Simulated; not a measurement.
Entries from a set of simulations; values are calculated unless marked as measured.

TiGeBi: relaxing a made-up structure. The structure is tetragonal, space group P4/nmm (No. 129). The conventional cell has a = 3.767 Å, b = 3.767 Å, c = 8.265 Å, α = 90.00°, β = 90.00°, γ = 90.00°. Nearest to Bi lie 5 Ti at 2.90 to 3.18 Å. Nearest to Ge lie 4 Ge at 2.66 Å and 4 Ti at 2.73 Å. Nearest to Ti lie 4 Ge at 2.73 Å and 5 Bi at 2.90 to 3.18 Å. Farther neighbours are not listed. The calculation used DFT, PBEsol, plane-wave PAW, files of the set soft_1, scalar-relativistic, no spin, cell and ions relaxed at zero pressure; PAW set soft_1 (and 1 further level or step), with cutoff 420 eV, 7×7×3 k-mesh, Fermi-Dirac occupations, smearing width 0.05 eV, PAW set soft 1 in one of its runs. The space group, relaxed is P4/nmm, the conventional cell is a = 3.767, b = 3.767, c = 8.265 Å; α = 90.0°, β = 90.0°, γ = 90.0° and the volume per atom is 19.55 Å³ (guess 20.07). It took 2 runs, 35 s in all on 4 threads of Arm Neoverse N1, shared host (the runs of this entry). TiGeBi relaxes to P4/nmm with a = 3.767, b = 3.767 and c = 8.265 Å. The guessed volume was 3 % too large. Bands cross the Fermi level, so it is a metal or semimetal at this level. Spin-orbit coupling is left out, which can matter for elements this heavy. The runs have no spin, and magnetism wasn't tested.

```xyz
6
Lattice="3.7671 0.0000 0.0000 0.0000 3.7671 0.0000 0.0000 0.0000 8.2646" Properties=species:S:1:pos:R:3 pbc="T T T"
Bi    0.0000    1.8836    3.1138
Bi    1.8836    0.0000    5.1509
Ge    1.8836    1.8836    0.0000
Ge    0.0000    0.0000    0.0000
Ti    0.0000    1.8836    6.2912
Ti    1.8836    0.0000    1.9734
```

[Logs are printed without paths, hosts, clocks, repeated set-up lines and the standing remarks that a program may print on its own settings, such as how far it seeks lower states.]

[Hosts, paths, dates, database ids (printed as entryN), source tags and the programs' standing remarks are cut or masked in the printed files.]
